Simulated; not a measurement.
# What other settings do to the phonons of TiSi (model cell, started as wurtzite), part 2 of 2

Aim: a phonon run on TiSi (model cell, started as wurtzite) at the usual settings, then tests of other inputs against it.

DFT LDA, scalar-relativistic, plane waves, PAW.

So far, highest frequency on the path or at a solved wavevector (cm⁻¹): step 3 (response at finite wavevector) 456.

The structure was built from a prototype and need not be the compound's stable phase.

## (5) Test: first element's mass doubled

The change under test: first element's mass doubled. Force constants stay, and frequencies scale with the masses.

input.yaml

```yaml
crystal:
  lattice:
    - [4.3043016265, 0.0, 0.0]
    - [-2.1521508133, 3.7276345541, 0.0]
    - [0.0, 0.0, 4.861953728]
  atoms:
    - { symbol: Ti, position: [0.3333333333, 0.6666666667, -0.0625] }
    - { symbol: Ti, position: [0.6666666667, 0.3333333333, 0.4375] }
    - { symbol: Si, position: [0.3333333333, 0.6666666667, 0.4375] }
    - { symbol: Si, position: [0.6666666667, 0.3333333333, 0.9375] }
kpoints:
  mp_grid: { grid: [12, 12, 8] }
hamiltonian:
  xc: lda
scf:
  occupations: { method: methfessel_paxton, width: 0.15 }
output:
  eigenvalues: true
phonons:
  method: dfpt
  qmesh: [2, 2, 2]
  temperatures: { t_max: 1000, t_step: 50 }
  qpath:
    path:
      - [[0.0, 0.0, 0.0], [0.5, 0.0, 0.0], [0.33333333, 0.33333333, 0.0], [0.0, 0.0, 0.0], [0.0, 0.0, 0.5], [0.5, 0.0, 0.5], [0.33333333, 0.33333333, 0.5], [0.0, 0.0, 0.5]]
      - [[0.5, 0.0, 0.5], [0.5, 0.0, 0.0]]
      - [[0.33333333, 0.33333333, 0.5], [0.33333333, 0.33333333, 0.0]]
    npoints: 10
  masses: [{ species: Ti, mass: 95.734 }]
```

Launch:

```console
> dft run input.yaml --threads 4 --pin off --max-ram 7168MiB --backend cpu --events-out ev --progress --plain --runs-dir out
```

Numbers of over 12 decimals in the logs are rounded to 6 here.

The program printed:

```text
[...]
Crystal: 4 atoms, lattice volume = 78.009 Å³
Basis set: ecut = 420 eV, 1511 PW (Γ), exchange–correlation on 60×60×80 points (8 copies of the dense FFT grid, shifted against one another)
Bands: 20, of which v1, the nominal top of the filled ones, is band 16 counted from 1 (15 counted from 0)
Symmetry: 24 space group operations
k-points: 95 of 1152
[...]
SCF iter   1: F=—  HF=-6118.170470 eV  |F-HF|=—  |Δ(HF+E_count)|=         —  Δρ=6.95e-3  dr2=2.70e-2  ethr=1.77e-3  ⟨swp⟩=5.1  Hψ=8776  notcnv=0
[...]
SCF iter  10: F=-6118.160480 eV  HF=-6118.160480 eV  |F-HF|=9.09e-13  |Δ(HF+E_count)|=  4.55e-12  S|Δr|=    0.00e0  Δρ=3.87e-8  dr2=1.28e-12  ethr=1.00e-12  ⟨swp⟩=5.4  Hψ=7783  notcnv=0
SCF 1 converged in 10 iterations: F = -6118.160480 eV  dr2 = 1.28e-12
[...]
SCF iter   3: F=-6118.160480 eV  HF=-6118.160480 eV  |F-HF|=2.73e-12  |Δ(HF+E_count)|=  2.73e-12  S|Δr|=    0.00e0  Δρ=7.78e-8  dr2=4.18e-12  ethr=1.00e-12  ⟨swp⟩=2.3  Hψ=4006  notcnv=0
SCF 2 converged in 3 iterations: F = -6118.160480 eV  dr2 = 4.18e-12
[...]
SCF converged after 10 iterations
[...]
Free energy (F): -6118.160480 eV
[...]
Internal energy: -6118.162386 eV  (E = F + TS)
E sigma→0 (E₀):  -6118.160956 eV
Entropy (-TS):   0.001906 eV (0.477 meV/atom)
Fermi energy:    8.030720 eV
[...]
--- Band table (eV; the first three rows and the last of 95) ---
  k-point 0: bands = [... 12 lower, 6.4683, 6.9118, 6.9118, 8.2370, 8.2370, 8.8832, 10.0456, 10.0456]
  k-point 1: bands = [... 12 lower, 6.4352, 6.7906, 6.7906, 8.4405, 8.4405, 8.6399, 10.1019, 10.1019]
  k-point 2: bands = [... 12 lower, 6.3623, 6.5710, 6.5710, 7.9931, 8.8924, 8.8924, 10.1900, 10.1900]
  k-point 94: bands = [... 12 lower, 6.0292, 6.0292, 7.4649, 7.4649, 8.5281, 8.5281, 10.0060, 10.0060]
[...]
ASR residual: 2.269e-5 → 0.000e0 eV/Å²; symmetrization residual: 4.315e-6 eV/Å²
  ASR residual per site (eV/Å²): 2.27e-5 2.27e-5 6.48e-6 6.48e-6
[...]
--- Phonons (arbitrary-q DFPT): 4 irreducible q on the 2×2×2 mesh ---
[...]
interpolated dispersion: 93 rows × 12 modes
[...]
```

Wall time 3 min (4 threads of Arm Neoverse V1, shared host); peak memory 1.1 GiB.

This step gave:

- lowest frequency on the path: -16.91 cm⁻¹
- highest frequency on the path or at a solved wavevector: 411.1 cm⁻¹
- highest optical mode at the zone centre (no LO-TO term): 409.9 cm⁻¹
- lowest optical zone-centre mode: 92.16 cm⁻¹
- lowest mode on the q mesh (acoustic modes at Γ apart): -16.91 cm⁻¹

Frequencies (cm⁻¹) solved at each irreducible wavevector; negative means imaginary. Frequencies by wavevector, by row:

| q in reciprocal lattice units | star | mode 1 | mode 2 | mode 3 | mode 4 | mode 10 | mode 11 | mode 12 |
| --- | --- | --- | --- | --- | --- | --- | --- | --- |
| 0 0 0 | 1 | 0 | 0 | 0 | 92.2 | 332.3 | 397.5 | 409.9 |
| 0 0 -0.5 | 1 | 75.4 | 75.4 | 75.4 | 75.4 | 323.6 | 360.8 | 360.8 |
| 0 -0.5 0 | 3 | -16.9 | 60 | 83.3 | 120.9 | 344.4 | 404.1 | 411.1 |
| 0 -0.5 -0.5 | 3 | 69.8 | 69.8 | 148.9 | 148.9 | 334.2 | 366.2 | 366.2 |

With first element's mass doubled the modes on the same q mesh, paired by rank, move by up to 89.4 cm⁻¹.

## (6) Test: a typed displacement of 0.08 Å

The change under test: a typed displacement of 0.08 Å. A short step drowns in force noise and a long one picks up anharmonic terms. Against the base run the input also has finite displacements, to which this key belongs, in place of linear response, in the unit cell.

input.yaml, the sections that differ from step 5:

```yaml
phonons:
  method: fd
  supercell: [1, 1, 1]
  amplitude: 0.08
# crystal, kpoints, hamiltonian, scf, output: as in step 5
```

The program printed:

```text
[...]
Crystal: 4 atoms, lattice volume = 78.009 Å³
Basis set: ecut = 420 eV, 1511 PW (Γ)
Bands: 20, of which v1, the nominal top of the filled ones, is band 16 counted from 1 (15 counted from 0)
Symmetry: 24 space group operations
k-points: 95 of 1152
[...]
SCF iter   1: F=—  HF=-6118.170470 eV  |F-HF|=—  |Δ(HF+E_count)|=         —  Δρ=6.95e-3  dr2=2.70e-2  ethr=1.77e-3  ⟨swp⟩=5.1  Hψ=8776  notcnv=0
[...]
SCF iter   8: F=-6118.160480 eV  HF=-6118.160480 eV  |F-HF|=3.31e-10  |Δ(HF+E_count)|=   1.04e-8  S|Δr|=    0.00e0  Δρ=9.20e-7  dr2=4.61e-10  ethr=3.13e-12  ⟨swp⟩=3.8  Hψ=7324  notcnv=0
SCF 1 converged in 8 iterations: F = -6118.160480 eV  dr2 = 4.61e-10
[...]
Symmetry: 2 space group operations
k-points: 370 of 1152 (time reversal used)
[...]
SCF iter   9: F=-6118.131888 eV  HF=-6118.131888 eV  |F-HF|=9.09e-13  |Δ(HF+E_count)|=  4.64e-11  S|Δr|=    0.00e0  Δρ=2.37e-7  dr2=5.32e-11  ethr=1.00e-12  ⟨swp⟩=4.5  Hψ=26033  notcnv=0
SCF 2 converged in 9 iterations: F = -6118.131888 eV  dr2 = 5.32e-11
[...]
Symmetry: 6 space group operations
k-points: 131 of 1152 (time reversal used)
[...]
SCF iter   9: F=-6118.117587 eV  HF=-6118.117587 eV  |F-HF|=3.64e-12  |Δ(HF+E_count)|=  4.21e-10  S|Δr|=    0.00e0  Δρ=2.95e-7  dr2=6.30e-11  ethr=1.00e-12  ⟨swp⟩=3.6  Hψ=10454  notcnv=0
SCF 3 converged in 9 iterations: F = -6118.117587 eV  dr2 = 6.30e-11
[...]
SCF iter   9: F=-6118.117586 eV  HF=-6118.117586 eV  |F-HF|=3.64e-12  |Δ(HF+E_count)|=  3.82e-11  S|Δr|=    0.00e0  Δρ=8.13e-8  dr2=6.33e-12  ethr=1.00e-12  ⟨swp⟩=4.0  Hψ=8380  notcnv=0
SCF 4 converged in 9 iterations: F = -6118.117586 eV  dr2 = 6.33e-12
[...]
SCF iter   9: F=-6118.129496 eV  HF=-6118.129496 eV  |F-HF|=9.09e-12  |Δ(HF+E_count)|=  2.82e-11  S|Δr|=    0.00e0  Δρ=2.57e-7  dr2=7.78e-11  ethr=1.00e-12  ⟨swp⟩=3.4  Hψ=30401  notcnv=0
SCF 5 converged in 9 iterations: F = -6118.129496 eV  dr2 = 7.78e-11
[...]
SCF iter  10: F=-6118.116884 eV  HF=-6118.116884 eV  |F-HF|=9.09e-12  |Δ(HF+E_count)|=  9.55e-11  S|Δr|=    0.00e0  Δρ=1.70e-7  dr2=2.45e-11  ethr=1.00e-12  ⟨swp⟩=4.0  Hψ=8413  notcnv=0
SCF 6 converged in 10 iterations: F = -6118.116884 eV  dr2 = 2.45e-11
[...]
SCF iter   8: F=-6118.116884 eV  HF=-6118.116884 eV  |F-HF|=1.46e-11  |Δ(HF+E_count)|=  1.66e-10  S|Δr|=    0.00e0  Δρ=2.86e-7  dr2=9.03e-11  ethr=1.00e-12  ⟨swp⟩=3.7  Hψ=10237  notcnv=0
SCF 7 converged in 8 iterations: F = -6118.116884 eV  dr2 = 9.03e-11
the harmonic batch is solved at displacements of 0.02 Å and a dr2 threshold of 1.0e-9 eV too, to whose constants those of the typed 0.08 Å and 1.0e-9 eV are held (scf.occupations.method, Limitations)
SCF iter   1: F=—  HF=-6118.170470 eV  |F-HF|=—  |Δ(HF+E_count)|=         —  Δρ=6.95e-3  dr2=2.70e-2  ethr=1.77e-3  ⟨swp⟩=5.1  Hψ=8776  notcnv=0
[...]
SCF iter   8: F=-6118.160480 eV  HF=-6118.160480 eV  |F-HF|=3.31e-10  |Δ(HF+E_count)|=   1.04e-8  S|Δr|=    0.00e0  Δρ=9.20e-7  dr2=4.61e-10  ethr=3.13e-12  ⟨swp⟩=3.8  Hψ=7324  notcnv=0
SCF 8 converged in 8 iterations: F = -6118.160480 eV  dr2 = 4.61e-10
[...]
SCF 9 converged in 8 iterations: F = -6118.158699 eV  dr2 = 4.59e-11
[...]
SCF 10 converged in 8 iterations: F = -6118.157817 eV  dr2 = 8.29e-11
[...]
SCF 11 converged in 8 iterations: F = -6118.157817 eV  dr2 = 8.37e-11
[...]
SCF 12 converged in 8 iterations: F = -6118.158549 eV  dr2 = 7.79e-11
[...]
SCF iter   9: F=-6118.157773 eV  HF=-6118.157773 eV  |F-HF|=0.00e0  |Δ(HF+E_count)|=  1.15e-10  S|Δr|=    0.00e0  Δρ=1.21e-7  dr2=1.02e-11  ethr=1.00e-12  ⟨swp⟩=4.0  Hψ=8500  notcnv=0
SCF 13 converged in 9 iterations: F = -6118.157773 eV  dr2 = 1.02e-11
[...]
SCF iter   9: F=-6118.157773 eV  HF=-6118.157773 eV  |F-HF|=2.73e-12  |Δ(HF+E_count)|=  1.16e-10  S|Δr|=    0.00e0  Δρ=1.11e-7  dr2=8.17e-12  ethr=1.00e-12  ⟨swp⟩=4.0  Hψ=8439  notcnv=0
SCF 14 converged in 9 iterations: F = -6118.157773 eV  dr2 = 8.17e-12
WARN: the harmonic batch is taken at displacements of 0.02 Å and a dr2 threshold of 1.0e-9 eV from here on, in place of the typed 0.08 Å and 1.0e-9 eV, a step that its levels, its solves or its constants may not bear out (scf.occupations.method, Limitations); of what is allowed (1 % of a squared frequency or a pattern's product, and what the solves leave) the two part by 1.53
[...]
SCF iter   1: F=—  HF=-6118.170470 eV  |F-HF|=—  |Δ(HF+E_count)|=         —  Δρ=6.95e-3  dr2=2.70e-2  ethr=1.77e-3  ⟨swp⟩=5.1  Hψ=8776  notcnv=0
[...]
SCF iter   8: F=-6118.160480 eV  HF=-6118.160480 eV  |F-HF|=3.31e-10  |Δ(HF+E_count)|=   1.04e-8  S|Δr|=    0.00e0  Δρ=9.20e-7  dr2=4.61e-10  ethr=3.13e-12  ⟨swp⟩=3.8  Hψ=7324  notcnv=0
SCF 15 converged in 8 iterations: F = -6118.160480 eV  dr2 = 4.61e-10
[...]
SCF iter   8: F=-6118.160034 eV  HF=-6118.160034 eV  |F-HF|=1.82e-12  |Δ(HF+E_count)|=  2.09e-11  S|Δr|=    0.00e0  Δρ=1.11e-7  dr2=1.22e-11  ethr=1.00e-12  ⟨swp⟩=4.0  Hψ=23784  notcnv=0
SCF 16 converged in 8 iterations: F = -6118.160034 eV  dr2 = 1.22e-11
[...]
SCF iter   8: F=-6118.159814 eV  HF=-6118.159814 eV  |F-HF|=6.37e-12  |Δ(HF+E_count)|=  6.37e-11  S|Δr|=    0.00e0  Δρ=1.38e-7  dr2=2.42e-11  ethr=1.00e-12  ⟨swp⟩=4.0  Hψ=8411  notcnv=0
SCF 17 converged in 8 iterations: F = -6118.159814 eV  dr2 = 2.42e-11
[...]
SCF iter   8: F=-6118.159814 eV  HF=-6118.159814 eV  |F-HF|=3.64e-12  |Δ(HF+E_count)|=  6.18e-11  S|Δr|=    0.00e0  Δρ=1.36e-7  dr2=2.34e-11  ethr=1.00e-12  ⟨swp⟩=4.0  Hψ=8411  notcnv=0
SCF 18 converged in 8 iterations: F = -6118.159814 eV  dr2 = 2.34e-11
[...]
SCF iter   8: F=-6118.159997 eV  HF=-6118.159997 eV  |F-HF|=1.55e-11  |Δ(HF+E_count)|=  6.18e-11  S|Δr|=    0.00e0  Δρ=1.82e-7  dr2=2.92e-11  ethr=1.00e-12  ⟨swp⟩=2.7  Hψ=26899  notcnv=0
SCF 19 converged in 8 iterations: F = -6118.159997 eV  dr2 = 2.92e-11
[...]
SCF iter   8: F=-6118.159803 eV  HF=-6118.159803 eV  |F-HF|=1.82e-11  |Δ(HF+E_count)|=  4.12e-10  S|Δr|=    0.00e0  Δρ=2.14e-7  dr2=3.12e-11  ethr=1.00e-12  ⟨swp⟩=3.1  Hψ=10238  notcnv=0
SCF 20 converged in 8 iterations: F = -6118.159803 eV  dr2 = 3.12e-11
[...]
SCF iter   8: F=-6118.159803 eV  HF=-6118.159803 eV  |F-HF|=1.82e-11  |Δ(HF+E_count)|=  4.07e-10  S|Δr|=    0.00e0  Δρ=2.15e-7  dr2=3.12e-11  ethr=1.00e-12  ⟨swp⟩=3.2  Hψ=10212  notcnv=0
SCF 21 converged in 8 iterations: F = -6118.159803 eV  dr2 = 3.12e-11
the harmonic batch is taken at displacements of 0.01 Å and a dr2 threshold of 1.0e-9 eV from here on, in place of 0.02 Å and 1.0e-9 eV, a step that its levels, its solves or its constants may not bear out (scf.occupations.method, Limitations); of what is allowed (1 % of a squared frequency or a pattern's product, and what the solves leave) the two part by 0.08
SCF converged after 8 iterations
[...]
Free energy (F): -6118.160480 eV
[...]
Internal energy: -6118.162386 eV  (E = F + TS)
E sigma→0 (E₀):  -6118.160956 eV
Entropy (-TS):   0.001906 eV (0.477 meV/atom)
Fermi energy:    8.030718 eV
[...]
--- Band table (eV; the first three rows and the last of 95) ---
  k-point 0: bands = [... 12 lower, 6.4683, 6.9118, 6.9118, 8.2370, 8.2370, 8.8832, 10.0456, 10.0456]
  k-point 1: bands = [... 12 lower, 6.4352, 6.7906, 6.7906, 8.4405, 8.4405, 8.6399, 10.1019, 10.1019]
  k-point 2: bands = [... 12 lower, 6.3623, 6.5710, 6.5710, 7.9931, 8.8924, 8.8924, 10.1900, 10.1900]
  k-point 94: bands = [... 12 lower, 6.0292, 6.0292, 7.4649, 7.4649, 8.5281, 8.5281, 10.0060, 10.0060]
--- Phonons: 6 displaced members + reference (amplitude 0.01 Å, Σ member SCF iterations 48) ---
  symmetry images taken by loose's conditions (phonons.symmetry_images: auto; settled by the asymmetry read); asymmetry of the core-correction force 1.4e-7 eV/Å at the most on a site, 2.9e-7 eV/Å summed over every site of the supercell
  ASR residual: 4.520e-4 → 0.000e0 eV/Å²; symmetrization residual: 1.940e-4 eV/Å²
  largest component of a force at the reference: 3.7e-17 eV/Å
  ASR residual per site (eV/Å²): 4.52e-4 4.52e-4 1.19e-5 1.19e-5
[...]
zero-point energy: 0.199560 eV/cell   skipped modes (ω ≤ 0): 3   left out of the sums: 6.65e-5 of the cell's modes: C_V's classical limit lies that fraction below 3 k_B per atom; for a crystal, a wire or a layer, F and S can be off by more, and a phonons.interpolated_qmesh denser along its periods is the remedy for the sampling
```

Wall time 2.8 min (4 threads); peak memory 0.78 GiB; 11 min of CPU time.

This step gave:

```yaml
sum_rule_residual_before_enforcement: 4.52e-4 eV/Å²
highest_optical_mode_at_the_zone_centre_no_lo_to_term: 451.2 cm⁻¹
lowest_optical_zone_centre_mode: 118.4 cm⁻¹
```

Patterns of degenerate modes are one choice out of their space. The modes at Γ (shares of kinetic energy by element, %):

| mode | frequency (cm⁻¹) | symmetry | Ti % | Si % |
| --- | --- | --- | --- | --- |
| 1 | 0.0 | acoustic | 63 | 37 |
| 2 | 0.0 | acoustic | 63 | 37 |
| 3 | 0.0 | acoustic | 63 | 37 |
| 4 | 118.4 | B1g | 64 | 36 |
| 5 | 168.0 | E2g | 65 | 35 |
| 6 | 168.0 | E2g | 65 | 35 |
| 7 | 344.0 | E2g | 35 | 65 |
| 8 | 344.0 | E2g | 35 | 65 |
| 9 | 368.1 | E1u | 37 | 63 |
| 10 | 368.1 | E1u | 37 | 63 |
| 11 | 440.3 | A2u | 37 | 63 |
| 12 | 451.2 | B1g | 36 | 64 |

With finite displacements and a typed displacement of 0.08 Å in place of linear response, the modes at Γ move by up to 0.1 cm⁻¹. The program judged the typed step too long and went on with 0.01 Å, as its log says.

## (7) Summary of results

```json
{
 "highest optical mode at the zone centre (no LO-TO term), base": "451 cm⁻¹",
 "lowest optical zone-centre mode, base": "118 cm⁻¹",
 "highest optical mode at the zone centre (no LO-TO term), first element's mass doubled": "410 cm⁻¹",
 "lowest optical zone-centre mode, first element's mass doubled": "92.2 cm⁻¹",
 "highest optical mode at the zone centre (no LO-TO term), a typed displacement of 0.08 Å": "451 cm⁻¹",
 "lowest optical zone-centre mode, a typed displacement of 0.08 Å": "118 cm⁻¹"
}
```

In words: Of the tests that ran, the largest move (89.4 cm⁻¹) comes with first element's mass doubled. With Raman by displacements the run was refused at the start: Raman tensors asked of finite displacements. With first element's mass doubled the modes on the same q mesh, paired by rank, move by up to 89.4 cm⁻¹. With finite displacements and a typed displacement of 0.08 Å in place of linear response, the modes at Γ move by up to 0.1 cm⁻¹. The program judged the typed step too long and went on with 0.01 Å, as its log says. The base run itself has imaginary modes: it ran to its end, but the structure is not a minimum. The q mesh stands for a supercell only 8.6 Å across, so branches between the solved wavevectors are rough. The relaxed cell left the space group of the starting entry, even within 0.1 Å, so it may not be the phase that the entry, or a measurement on it, describes. With no gap, or one that is small against the smearing, the frequencies hang on the k mesh and the smearing, most of all near Kohn anomalies. The starting cell was built on a prototype and not taken from a measurement, so the phase need not exist. These are harmonic frequencies at zero temperature: anharmonic shifts, linewidths and thermal expansion are left out.

[Logs are printed without paths, hosts, clocks, repeated set-up lines and the standing remarks that a program may print on its own settings, such as how far it seeks lower states.]

[Hosts, paths, dates, database ids (printed as entryN), source tags and the programs' standing remarks are cut or masked in the printed files.]
